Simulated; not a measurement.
# Calculated records

```
Sn2TeO (built on the sites of a database entry of SnO): phonons and vibrational 
1.0
     4.65460    0.00000    0.00000
     0.00000    4.65460    0.00000
     0.00000    0.00000    4.49743
Sn O Te
2 1 1
Direct
  0.50000 0.00000 0.33288
  0.00000 0.50000 0.66712
  0.00000 0.00000 0.00000
  0.50000 0.50000 0.00000
# method: DFT PBEsol, scalar-relativistic, plane waves, PAW
# program: unnamed code
# settings of one run: cutoff 420 eV, 12×12×12 k-mesh, 2×2×2 q-mesh, Methfessel-Paxton occupations, smearing width 0.2 eV, PAW set soft 2
# cost: 2 runs, 24 min in all on 4 threads of Arm Neoverse V1, shared host (the runs of this entry)
# notes: The structure was built from a prototype and need not be the compound’s stable phase. The program’s warnings: phonon interpolation lacks quadrupole term and vibrations at or below zero. With no gap, or one that is small against the smearing, the frequencies hang on the k mesh and the smearing, most of all near Kohn anomalies. A semilocal functional can close a gap that the real compound would have, so the metallic treatment may be an artefact of the level. Spin-orbit coupling is left out, which can matter for the heavy elements here. The starting cell was built on a prototype and not taken from a measurement, so the phase need not exist. [rest of the remark cut]
# space group (within 0.01 Å): P-4m2
# volume per atom: 24.4 Å³
# electronic character: no gap on this mesh
# highest optical mode at the zone centre (no LO-TO term): 191 cm⁻¹
# lowest optical zone-centre mode: -174 cm⁻¹
# lowest mode on the q mesh (acoustic modes at Γ apart): -219 cm⁻¹
# highest frequency on the path or at a solved wavevector: 208 cm⁻¹
# imaginary modes on the 2×2×2 q mesh: yes
```

[Logs are printed without paths, hosts, clocks, repeated set-up lines and the standing remarks that a program may print on its own settings, such as how far it seeks lower states.]

[Hosts, paths, dates, database ids (printed as entryN), source tags and the programs' standing remarks are cut or masked in the printed files.]
